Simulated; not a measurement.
# 1T-VSe2 bilayer (AA) in a perpendicular field

What dipole does a perpendicular field induce in the 1T-VSe2 bilayer (AA)? A positive field points along +c.

Method: plane-wave DFT, PBE-D3(BJ), built-in PAW, in the first sound run; inputs show where later runs differ.

## 1. Starting point

The cell holds 6 atoms: 4 Se and 2 V. Its edges and angles: a = 3.330 Å, b = 3.330 Å, c = 51.184 Å, α = 90.0°, β = 90.0°, γ = 120.0°. Regions: layer 1: 1T-VSe2, 3 atoms (2 Se and 1 V); layer 2: 1T-VSe2, 3 atoms (2 Se and 1 V). Vacuum lies along c.

## 2. Relaxation

The starting cell is a guess, so the in-plane lattice and the atoms are relaxed first, with the slab cut off from its images along the normal.

File input.yaml:

```yaml
crystal:
  lattice:
    - [3.33, 0.0, 0.0]
    - [-1.665, 2.8838645946, 0.0]
    - [0.0, 0.0, 51.183533776]
  atoms:
    - { symbol: Se, position: [0.6666666667, 0.3333333333, 0.4014963111] }
    - { symbol: V, position: [0.0, 0.0, 0.4356065671], spin: 1.0 }
    - { symbol: Se, position: [0.3333333333, 0.6666666667, 0.4697168233] }
    - { symbol: Se, position: [0.6666666667, 0.3333333333, 0.5302831767] }
    - { symbol: V, position: [0.0, 0.0, 0.5643934329], spin: -1.0 }
    - { symbol: Se, position: [0.3333333333, 0.6666666667, 0.5985036889] }
  periodic: [true, true, false]
magnetization:
  spin_polarized: true
kpoints:
  mp_grid: { grid: [12, 12, 1] }
hamiltonian:
  xc: pbe
  dispersion: d3bj
scf:
  occupations: { method: fermi_dirac, width: 0.05 }
  convergence: { dr2_threshold: 1.0e-09 }
relax:
  f_tol: 0.004
  max_steps: 90
  cell: {}
output:
  write_potential: true
  write_density: true
  volumetric_format: npy
```

Run with:

```bash
dft run input.yaml --threads 4 --pin off --max-ram 12288MiB --backend cpu --events-out ev --progress --plain --runs-dir out
```

Numbers of over 12 decimals in the logs are rounded to 6 here.

The program printed:

```text
Warning: relax.cell: scf.convergence.dr2_threshold = 1e-9 eV is looser than the 1.48754800004e-10 eV advised for a relaxation that steers and ends on the stress (1e-10 eV for each atom of the cell: 6, times the square of relax.cell.stress_2d_tol = 0.05 N/m over 20.1 Å (the atoms' height at the walk's start and 5 Å past either face), 2.490e-2 GPa, over a crystal's default 0.05). What an SCF threshold leaves in a stress goes as its square root, and in the free energy as the threshold itself, and one threshold admits the most on a small cell: [figures from the program's tests cut] Set scf.convergence.dr2_threshold to 1.48754800004e-10 eV or tighter. [rest of the remark cut]
Engine: dft, x86_64-unknown-linux-gnu
Pseudopotentials: kind: paw
Pseudopotential: Se, paw, valence charge 16, recommended cutoff 420 eV (normal), Se.paw
Pseudopotential: V, paw, valence charge 13, recommended cutoff 420 eV (normal), V.paw
Functional definition: PBE
  parameter kappa = 0.804
  parameter beta = 0.066725
  exchange = pbe_x(kappa = kappa, mu = beta*pi^2/3)
  correlation = pbe_c(beta = beta)
Crystal: 6 atoms, lattice volume = 491.529 Å³
Basis set: ecut = 420 eV, 9723 PW (Γ), exchange–correlation on 48×48×720 points (8 copies of the dense FFT grid, shifted against one another)
Bands: 56, of which v1, the nominal top of the filled ones, is band 45 counted from 1 (44 counted from 0)
Symmetry: 6 space group operations
Space group: P3m1 (ITA 156), of the structure as read, at distance tolerance 7.9e-5 Å
Magnetic group: BNS 164.87 (UNI 1317), of the structure as read, at distance tolerance 7.9e-5 Å
k-points: 19 of 144 (time reversal used)
Non-local potential: Se, projectors of the file, l = 0: 2, l = 1: 2, l = 2: 3, l = 3: 1
Non-local potential: V, projectors of the file, l = 0: 3, l = 1: 2, l = 2: 3, l = 3: 1
PAW form: soft (Blöchl's): semilocal exchange-correlation on the pseudo side does not see the compensation charge
PAW one-centre angular grid: Se, 590 points (default); XC on 64 Gauss nodes
PAW one-centre angular grid: V, 590 points (default); XC on 64 Gauss nodes
Initial density: superposition of atomic densities (neutral atoms: chi_scale 0, normalization atom)
Starting moments: Σ|m| = 2 μB on 2 of 6 sites
Starting magnetic order: antiferromagnet; an inversion exchanges its spin sublattices: spin-degenerate at every k-point
Initial wavefunctions: pseudopotential atomic-orbital guess
Functional: x = pbe(κ = 0.804, μ = 0.219515), c = pbe(β = 0.066725)
iter 1 solved again at ethr=3.09e-3 eV; its pass at ethr=3.10e-3 eV (dr2=2.78e0 eV) is discarded
SCF iter   1: F=—  HF=-27707.905805 eV  |F-HF|=—  |Δ(HF+E_count)|=         —  Δρ=1.12e-2 (↑1.12e-2 ↓1.12e-2)  dr2=2.78e0  dr2_m=6.19e-2  M=-0.000 μB ∫|m|=1.983 μB  β_m=0.30  ethr=3.09e-3  ⟨swp⟩=1.9  Hψ=13642  notcnv=0
Mixer restart at iter 1: flushing history
preconditioner: auto → LDOS  [metal: Δε(μ)=0.079 eV  Ē_g=7.664 eV  σ=0.050 eV  W_gap=0.34  n_scr=32 (ndim 8)  ℏωp=9.8 eV  f_vac=0.729  D(μ)=2.47/eV (n_scr^D=14)]
spin=Collinear: LDOS preconditioning applied to the charge; magnetization (m = ρ↑ − ρ↓) channel mixes plain (no charge-response kernel on spin).
SCF iter   2: F=—  HF=-27706.990691 eV  |F-HF|=—  |Δ(HF+E_count)|=   9.15e-1  Δρ=6.11e-3 (↑6.11e-3 ↓6.10e-3)  dr2=6.36e-1  dr2_m=2.53e-2  M=0.000 μB ∫|m|=2.024 μB  β_m=0.41  ethr=3.09e-3  ⟨swp⟩=3.3  Hψ=3774  notcnv=0  defer=4
SCF iter   3: F=—  HF=-27706.844935 eV  |F-HF|=—  |Δ(HF+E_count)|=   1.46e-1  Δρ=2.25e-3 (↑2.24e-3 ↓2.25e-3)  dr2=5.53e-2  dr2_m=5.24e-3  M=-0.000 μB ∫|m|=2.046 μB  β_m=0.57  ethr=7.06e-4  ⟨swp⟩=3.5  Hψ=3555  notcnv=0  defer=20
SCF iter   4: F=—  HF=-27706.887404 eV  |F-HF|=—  |Δ(HF+E_count)|=         —  Δρ=5.65e-4 (↑5.61e-4 ↓5.65e-4)  dr2=1.81e-3  dr2_m=6.23e-4  M=0.000 μB ∫|m|=2.030 μB  β_m=0.57  ethr=6.15e-5  ⟨swp⟩=3.2  Hψ=4180  notcnv=0  defer=40
SCF iter   5: F=—  HF=-27706.889873 eV  |F-HF|=—  |Δ(HF+E_count)|=   2.47e-3  Δρ=2.36e-4 (↑2.33e-4 ↓2.36e-4)  dr2=2.22e-4  dr2_m=1.03e-4  M=-0.000 μB ∫|m|=2.055 μB  β_m=0.71  ethr=2.01e-6  ⟨swp⟩=3.0  Hψ=3636  notcnv=0  defer=40
SCF iter   6: F=—  HF=-27706.890511 eV  |F-HF|=—  |Δ(HF+E_count)|=         —  Δρ=1.17e-4 (↑1.17e-4 ↓1.15e-4)  dr2=2.00e-5  dr2_m=5.10e-5  M=0.000 μB ∫|m|=2.071 μB  β_m=0.71  ethr=2.47e-7  ⟨swp⟩=2.9  Hψ=4078  notcnv=0  defer=40
SCF iter   7: F=—  HF=-27706.890574 eV  |F-HF|=—  |Δ(HF+E_count)|=   6.26e-5  Δρ=8.89e-5 (↑8.66e-5 ↓8.89e-5)  dr2=2.75e-6  dr2_m=3.32e-5  M=-0.000 μB ∫|m|=2.080 μB  β_m=0.64  ethr=2.22e-8  ⟨swp⟩=3.1  Hψ=4501  notcnv=0  defer=40
SCF iter   8: F=—  HF=-27706.890586 eV  |F-HF|=—  |Δ(HF+E_count)|=   1.24e-5  Δρ=4.25e-5 (↑4.25e-5 ↓3.63e-5)  dr2=4.26e-6  dr2_m=6.27e-6  M=0.000 μB ∫|m|=2.088 μB  β_m=0.69  ethr=3.05e-9  ⟨swp⟩=3.5  Hψ=4740  notcnv=0  defer=40
SCF iter   9: F=—  HF=-27706.890589 eV  |F-HF|=—  |Δ(HF+E_count)|=   3.36e-6  Δρ=9.18e-6 (↑7.86e-6 ↓9.18e-6)  dr2=8.64e-7  dr2_m=2.19e-7  M=-0.000 μB ∫|m|=2.093 μB  β_m=0.84  ethr=3.05e-9  ⟨swp⟩=3.0  Hψ=4516  notcnv=0  defer=40
SCF iter  10: F=—  HF=-27706.890590 eV  |F-HF|=—  |Δ(HF+E_count)|=   6.23e-7  Δρ=5.19e-6 (↑4.82e-6 ↓5.19e-6)  dr2=1.52e-7  dr2_m=8.76e-8  M=0.000 μB ∫|m|=2.094 μB  β_m=0.69  ethr=9.60e-10  ⟨swp⟩=3.0  Hψ=4058  notcnv=0  defer=40
SCF iter  11: F=—  HF=-27706.890590 eV  |F-HF|=—  |Δ(HF+E_count)|=   1.08e-8  Δρ=1.30e-6 (↑1.30e-6 ↓1.22e-6)  dr2=1.27e-8  dr2_m=5.07e-9  M=-0.000 μB ∫|m|=2.094 μB  β_m=0.59  ethr=1.69e-10  ⟨swp⟩=2.7  Hψ=3118  notcnv=0  defer=40
SCF iter  12: F=—  HF=-27706.890590 eV  |F-HF|=—  |Δ(HF+E_count)|=   4.65e-8  Δρ=2.31e-7 (↑2.04e-7 ↓2.31e-7)  dr2=2.60e-10  dr2_m=1.43e-10  M=0.000 μB ∫|m|=2.094 μB  β_m=0.65  ethr=1.41e-11  ⟨swp⟩=2.9  Hψ=3473  notcnv=0  defer=40
SCF iter  13: F=-27706.890590 eV  HF=-27706.890590 eV  |F-HF|=2.07e-9  |Δ(HF+E_count)|=   9.92e-9  Δρ=1.25e-7 (↑1.25e-7 ↓1.21e-7)  dr2=4.93e-10  dr2_m=1.68e-11  M=-0.000 μB ∫|m|=2.094 μB  ethr=1.00e-12  ⟨swp⟩=7.7  Hψ=13030  notcnv=0
SCF 1 converged in 13 iterations: F = -27706.890590 eV  dr2 = 4.93e-10
  greatest PAW one-centre occupation: 1.000 electrons in one spin orbital (limit 2), on the Se atom at site 3 (counted from 0), in its partial waves of l = 2
relax step   1: F+E_penalty+E_count = -27706.89059002 eV  Δ(F+E_penalty+E_count) = +0.000e0 eV  max|allowed force component| = 1.760e0 eV/Å  Δτ_max = 0.0000 Å  P = -8.737 N/m  Ω = 491.529 Å³  fix = [c, alpha, beta]  reactions: c -0.000 N/m  (13 SCF iters, accepted)
Crystal: 6 atoms, lattice volume = 486.585 Å³
[...]
relax step   4: F+E_penalty+E_count = -27707.59717839 eV  Δ(F+E_penalty+E_count) = -6.043e-3 eV  max|allowed force component| = 1.783e-1 eV/Å  Δτ_max = 0.1925 Å  P = +0.479 N/m  Ω = 476.211 Å³  energy of the carried Pulay correction = +5.356e-4 eV  fix = [c, alpha, beta]  reactions: c +0.000 N/m  (12 SCF iters, accepted)
[...]
relax step   5: F+E_penalty+E_count = -27707.60510127 eV  Δ(F+E_penalty+E_count) = -7.923e-3 eV  max|allowed force component| = 3.448e-2 eV/Å  Δτ_max = 0.0985 Å  P = -0.020 N/m  Ω = 478.114 Å³  energy of the carried Pulay correction = +4.681e-4 eV  fix = [c, alpha, beta]  reactions: c -0.000 N/m  (12 SCF iters, accepted)
[...]
relax step   6: F+E_penalty+E_count = -27707.60590044 eV  Δ(F+E_penalty+E_count) = -7.992e-4 eV  max|allowed force component| = 3.378e-3 eV/Å  Δτ_max = 0.0242 Å  P = -0.016 N/m  Ω = 478.125 Å³  energy of the carried Pulay correction = +4.677e-4 eV  fix = [c, alpha, beta]  reactions: c -0.000 N/m  (11 SCF iters, accepted)
[...]
relax step   7: F+E_penalty+E_count = -27707.60591984 eV  Δ(F+E_penalty+E_count) = -1.940e-5 eV  max|allowed force component| = 1.068e-3 eV/Å  Δτ_max = 0.0045 Å  P = -0.000 N/m  Ω = 478.105 Å³  energy of the carried Pulay correction = +4.685e-4 eV  fix = [c, alpha, beta]  reactions: c -0.000 N/m  (9 SCF iters, accepted)
Initial wavefunctions: pseudopotential atomic-orbital guess (no wavefunctions were taken with the density)
iter 1 solved again at ethr=7.96e-7 eV; its pass at ethr=3.10e-3 eV (dr2=7.17e-4 eV) is discarded
SCF iter   1: F=—  HF=-27707.605466 eV  |F-HF|=—  |Δ(HF+E_count)|=         —  Δρ=8.23e-6 (↑8.21e-6 ↓8.23e-6)  dr2=6.16e-7  dr2_m=4.11e-9  M=-0.000 μB ∫|m|=0.893 μB  β_m=0.65  ethr=7.96e-7  ⟨swp⟩=5.9  Hψ=18161  notcnv=0
eigensolver tolerance schedule: the retry pair's looser diagonalisation over-reported the residual by 1163.16 of it (diagonalisation noise at 0.43 of the residual, at the tolerance the schedule requests for it); recorded, not acted on — ethr = c·dr2/N_el stays at c = 1.0e-1
preconditioner: auto → LDOS  [metal: Δε(μ)=0.051 eV  Ē_g=7.835 eV  σ=0.050 eV  W_gap=0.25  n_scr=26 (ndim 8)  ℏωp=9.9 eV  f_vac=0.749  D(μ)=4.72/eV (n_scr^D=20)]
spin=Collinear: LDOS preconditioning applied to the charge; magnetization (m = ρ↑ − ρ↓) channel mixes plain (no charge-response kernel on spin).
SCF iter   2: F=—  HF=-27707.605372 eV  |F-HF|=—  |Δ(HF+E_count)|=   9.45e-5  Δρ=4.90e-6 (↑4.82e-6 ↓4.90e-6)  dr2=3.07e-7  dr2_m=3.44e-9  M=0.000 μB ∫|m|=0.893 μB  β_m=0.48  ethr=6.84e-10  ⟨swp⟩=4.5  Hψ=5610  notcnv=0
SCF iter   3: F=—  HF=-27707.605372 eV  |F-HF|=—  |Δ(HF+E_count)|=   5.23e-8  Δρ=2.23e-6 (↑2.20e-6 ↓2.23e-6)  dr2=6.77e-8  dr2_m=5.33e-10  M=0.000 μB ∫|m|=0.893 μB  β_m=0.58  ethr=3.41e-10  ⟨swp⟩=3.4  Hψ=4403  notcnv=0
SCF iter   4: F=—  HF=-27707.605372 eV  |F-HF|=—  |Δ(HF+E_count)|=   7.07e-8  Δρ=3.54e-7 (↑3.46e-7 ↓3.54e-7)  dr2=7.11e-10  dr2_m=4.75e-11  M=0.000 μB ∫|m|=0.893 μB  β_m=0.61  ethr=7.53e-11  ⟨swp⟩=2.0  Hψ=2775  notcnv=0
SCF iter   5: F=-27707.605372 eV  HF=-27707.605372 eV  |F-HF|=1.14e-8  |Δ(HF+E_count)|=   2.90e-8  Δρ=1.72e-7 (↑1.69e-7 ↓1.72e-7)  dr2=2.98e-10  dr2_m=1.17e-11  M=0.000 μB ∫|m|=0.893 μB  ethr=1.00e-12  ⟨swp⟩=12.8  Hψ=16171  notcnv=0
SCF 8 converged in 5 iterations: F = -27707.605372 eV  dr2 = 2.98e-10
relax step   8: F+E_penalty+E_count = -27707.60537178 eV  Δ(F+E_penalty+E_count) = +5.481e-4 eV  max|allowed force component| = 1.054e-3 eV/Å  Δτ_max = 0.0000 Å  P = +0.006 N/m  Ω = 478.105 Å³  fix = [c, alpha, beta]  reactions: c +0.000 N/m  stress off target by 5.82e-3 N/m on what of the cell is left free  SCF on the basis re-selected at this cell (its energy is not comparable with the rows above)  (5 SCF iters)
basis re-selected at this cell: Δ(F+E_penalty+E_count) = +5.481e-4 eV, ΔP = +0.006 N/m vs the last step (what re-selecting the basis moved, of the pressure what is left beyond the Pulay correction that the steps carried, after the strain that the cell walked since its last selection, with what the two solves' SCF thresholds leave and, on support functions, any second-order correction that the steps lacked; it is no m [...]
WARN: The output density's exchange-correlation potential varies sharply where the density is thin. Do not read a vacuum level from v_tot or v_xc, or from such a field of the output density. On a cell that repeats whose density bears no net charge and no dipole along the vacuum's axis use v_es (v_loc + v_h of the components); under efield.dipole_correction with no amplitude use v_es + v_field, which holds any externa [...]
SCF converged after 5 iterations
Magnetization: 0.0000 μB (45.0000 up, 45.0000 down)
Absolute magnetization: 0.8888 μB (∫|ρ↑−ρ↓|, with the PAW one-centre terms)
Spin contamination: 0.2053 ħ² per cell (⟨S²⟩ above its minimum at these occupations)
Per-site moments (μB) at R_I (Å): [(-0.023446, 1.022918), (0.316131, 1.015410), (-0.017824, 1.015410), (0.017824, 1.015410), (-0.316126, 1.015410), (0.023445, 1.022918)]
Free energy (F): -27707.605372 eV
Harris-Foulkes:  -27707.605372 eV  (|F-HF|=1.14e-8)
Internal energy: -27707.568135 eV  (E = F + TS)
E sigma→0 (E₀):  -27707.586754 eV
Entropy (-TS):   -0.037236 eV (-6.206 meV/atom)
Fermi energy:    -4.997576 eV
--- Per-component energies (eV) ---
  E_band       = -3260.478050
  E_kinetic    = 1148.917144
  E_local      = -715102.484005  (includes V_loc(G=0)·N_el)
  E_nonlocal   = -2473.691758
  E_hartree    = 356706.213729
  E_xc         = -679.583196
  E_vxc        = -725.972075  (∫ρ·V_xc dr)
  E_paw        = -9870.629233  (= ΣΔE_a)
  E_vpaw       = 480.324889  (= ΣTr[D̂ρ^β])
  E_aug_tail   = -0.001785  (compensation charges beyond the density's cutoff)
  E_ewald      = 342566.066682
  E_disp       = -2.375714  (pairwise vdW)
  E_smearing   = -0.037236  (= −TS)
  E_closure    = -0.000000  (closes the sum)
  Σ components = -27707.605372   (vs F -27707.605372, Δ=0.00e0)
--- Forces (eV/Å), atoms counted from 1 ---
  atom   1  Se     0.00000000     0.00000000     0.00016515
  atom   2  V      0.00000000    -0.00000000    -0.00105389
  atom   3  Se     0.00000000    -0.00000000     0.00062510
  atom   4  Se     0.00000000     0.00000000    -0.00062509
  atom   5  V      0.00000000     0.00000000     0.00105404
  atom   6  Se     0.00000000    -0.00000000    -0.00016521
  max |Σ_I F_I| component: 9.62e-8 eV/Å
--- 2D stress c σ (N/m, compression-positive) ---
        0.005816      -0.000000       0.000000
       -0.000000       0.005816       0.000000
        0.000000       0.000000       0.000000
  P = ½ c Tr σ = 0.0058 N/m
--- Band table (eV; the first three rows and the last of 38) ---
  k-point 0 ↑: bands = [... 41 lower, -5.2218, -5.1862, -4.8771, -4.8771, -4.4797, -4.0735, -4.0735, -3.9404, ... 7 higher]
  k-point 1 ↑: bands = [... 41 lower, -5.4183, -5.4176, -5.1891, -5.1437, -4.7368, -4.1118, -3.9241, -3.8415, ... 7 higher]
  k-point 2 ↑: bands = [... 41 lower, -6.0398, -5.7708, -5.5593, -5.2912, -4.9132, -4.1996, -3.8155, -3.7622, ... 7 higher]
  k-point 18 ↓: bands = [... 41 lower, -7.9208, -7.7032, -7.6811, -4.3457, -4.3087, -4.2694, -3.9461, -3.9131, ... 7 higher]
  the weakly bound empty levels are not read free of the cell's end (no_gap_told)
--- Relaxed structure (7 steps of the walk, 7 accepted, 1 SCFs on fresh bases) ---
  F+E_penalty+E_count = -27707.60537178 eV   max|allowed force component| = 1.054e-3 eV/Å   (the final SCF, on the basis selected at the relaxed cell)
  cell:  # Å, volume = 478.1046 Å³
    - [3.284211, 0, 0]
    - [-1.642105, 2.844210, 0]
    - [0, 0, 51.183533776]
  atoms:
    - { symbol: Se, position: [0.666667, 0.333333, 0.410196] }
    - { symbol: V, position: [9.92062949092827e-18, 0, 0.441420] }
    - { symbol: Se, position: [0.333333, 0.666667, 0.472089] }
    - { symbol: Se, position: [0.666667, 0.333333, 0.527911] }
    - { symbol: V, position: [-9.920629484625771e-18, 0, 0.558580] }
    - { symbol: Se, position: [0.333333, 0.666667, 0.589804] }
```

Wall time 2.7 min (4 threads of Intel Xeon Platinum 8488C (Sapphire Rapids), shared host); peak memory 1.6 GiB; 11 min of CPU time.

Relaxation path:

| step | energy less that of the first step (eV) | largest force component (eV/Å) | volume (Å³) |
| --- | --- | --- | --- |
| 1 | 0.0000 | 1.7599 | 491.53 |
| 2 | -0.6351 | 0.3823 | 486.59 |
| 3 | -0.7005 | 0.1207 | 479.84 |
| 4 | -0.7066 | 0.1783 | 476.21 |
| 5 | -0.7145 | 0.0345 | 478.11 |
| 6 | -0.7153 | 0.0034 | 478.13 |
| 7 | -0.7153 | 0.0011 | 478.10 |
| 8* | -0.7148 | 0.0011 | 478.10 |

Relaxation steps marked * repeat the geometry before them on a plane-wave basis chosen anew for their cell, so energy and pressure can jump there.

The run keeps the 6 symmetry operations that it works with, so distortions that break them were not tested.

| cell as run | before | after | change |
| --- | --- | --- | --- |
| a (Å) | 3.330 | 3.284 | -1.4 % |
| b (Å) | 3.330 | 3.284 | -1.4 % |

The atoms that moved most (Å, along periodic axes as changes of fractional coordinates times the final cell, across vacuum about the mean position):

| atom | dx | dy | dz | length |
| --- | --- | --- | --- | --- |
| Se1 | 0.000 | 0.000 | 0.445 | 0.445 |
| Se6 | 0.000 | 0.000 | -0.445 | 0.445 |
| V2 | 0.000 | 0.000 | 0.298 | 0.298 |
| V5 | 0.000 | 0.000 | -0.298 | 0.298 |
| Se4 | 0.000 | 0.000 | -0.121 | 0.121 |
| Se3 | 0.000 | 0.000 | 0.121 | 0.121 |

The relaxed structure:

```xyz
6
Lattice="3.2842 0.0000 0.0000 -1.6421 2.8442 0.0000 0.0000 0.0000 51.1835" Properties=species:S:1:pos:R:3
Se    1.6421    0.9481   20.9953
V     0.0000    0.0000   22.5934
Se    0.0000    1.8961   24.1632
Se    1.6421    0.9481   27.0203
V     0.0000    0.0000   28.5901
Se    0.0000    1.8961   30.1882
```

Numbers from this step:

```
energy at zero smearing : -27707.5868 eV
site moments            : -0.02345, 0.3161, -0.01782, 0.01782, -0.3161, 0.02345 μB
```

Site moment by atom:

| atom | site moment (μB) |
| --- | --- |
| Se1 | -0.023 |
| V2 | 0.316 |
| Se3 | -0.018 |
| Se4 | 0.018 |
| V5 | -0.316 |
| Se6 | 0.023 |

The lattice constant a goes from 3.330 to 3.284 Å.

(Part 1 of 4 ends here.)

[Logs are printed without paths, hosts, clocks, repeated set-up lines and the standing remarks that a program may print on its own settings, such as how far it seeks lower states.]

[Hosts, paths, dates, database ids (printed as entryN), source tags and the programs' standing remarks are cut or masked in the printed files.]

[Maps of the electrostatic potential energy from the program leave out the sawtooth potential of an applied field or a dipole correction, so their vacuum need not be flat; planar profiles and work functions include it.]
